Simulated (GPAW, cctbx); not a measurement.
# What do these deviations say about the bonding?

Rb2LiCuBr6, Fm-3m (no. 225), a = 10.5771 Å, b = 10.5771 Å, c = 10.5771 Å, α = 90.00°, β = 90.00°, γ = 90.00°.

```csv
atom,mult.,x,y,z
Rb1,8,1/4,3/4,3/4
Br1,24,0,0,0.7580
Cu1,4,0,0,0
Li1,4,1/2,0,0
```

The start was made by putting kin elements into a known structure type; the compound need not exist, or be stable, in this form.

Absolute values of the static structure factors of the conventional cell from DFT (PBE, GPAW) against free spherical atoms, in electrons:

```csv
hkl,d (Å),free atoms,crystal
111,6.107,140.78,140.22
020,5.289,107.31,107.50
022,3.740,126.22,124.22
131,3.189,80.80,80.03
222,3.053,845.14,847.75
040,2.644,1014.95,1015.06
133,2.427,31.08,30.36
042,2.365,82.69,82.18
242,2.159,105.76,106.04
333,2.036,12.32,12.96
```

**Question.** Which way does charge move, and which reflections show it best?

Project each element's phase sum on the total phase. |F| rises if density moves to atoms that scatter in phase and falls if it moves to atoms that scatter against it; the rule is for low angles, since changes of shape take over beyond. Where all elements are in phase the terms compete, and the compactness of the donor's and the acceptor's density matters too.

| hkl | Rb in phase | Br in phase | Cu in phase | Li in phase | change (e) | (%) |
| --- | --- | --- | --- | --- | --- | --- |
| 111 | 0.0 | +1.2 | +4.0 | -4.0 | -0.56 | -0.4 |
| 020 | -8.0 | +8.0 | +4.0 | +4.0 | +0.19 | +0.2 |
| 022 | +8.0 | -7.9 | +4.0 | +4.0 | -2.00 | -1.6 |
| 131 | 0.0 | -0.4 | +4.0 | -4.0 | -0.78 | -1.0 |
| 222 | +8.0 | +23.9 | -4.0 | -4.0 | +2.61 | +0.3 |
| 040 | +8.0 | +23.8 | +4.0 | +4.0 | +0.12 | 0.0 |
| 133 | 0.0 | -2.0 | +4.0 | -4.0 | -0.72 | -2.3 |
| 042 | -8.0 | +7.9 | +4.0 | +4.0 | -0.52 | -0.6 |

Low-angle reflections that set elements apart and change by more than 0.05 e: 111, 020, 022, 131, 222, 133 and 042. The signs fit a gain of density on Br and a loss on Rb, Cu and Li, apart from 042. The best witness is 133, -2.3 %, where Br enters with -2.0. The real-space density agrees: Voronoi charges Rb +0.21, Br -0.14, Cu +0.30, Li +0.09 e. The shortest bond, Br–Cu, has Δρ = +0.04 e/Å³ at its midpoint. Limits: no Hubbard U on Cu.

Run times and hardware (Rb2LiCuBr6), on shared hosts:

| program | run | level | atoms | k-mesh | cutoff | hardware | wall time |
| --- | --- | --- | --- | --- | --- | --- | --- |
| GPAW | relaxation | PBE | 10 | 3×3×3 | 670 eV | 4 MPI ranks of Arm Neoverse V2 | 95 s |
| GPAW | SCF and density | PBE | 10 | 3×3×3 | 550 eV | 4 MPI ranks of Arm Neoverse V2 | 20 s |
| cctbx | structure factors | – | – | – | – | 1 thread of Arm Neoverse V2 | 0.29 s |

Each time is that of one step. Some steps read the files of earlier runs, which need not all be listed here.

[Outputs are excerpts: Python notices, other lines and further rows are left out; steps that failed or that the build refused (PBEsol, TPSS) are not shown.]

[Logs are printed without paths, hosts, clocks, repeated set-up lines and the standing remarks that a program may print on its own settings, such as how far it seeks lower states.]
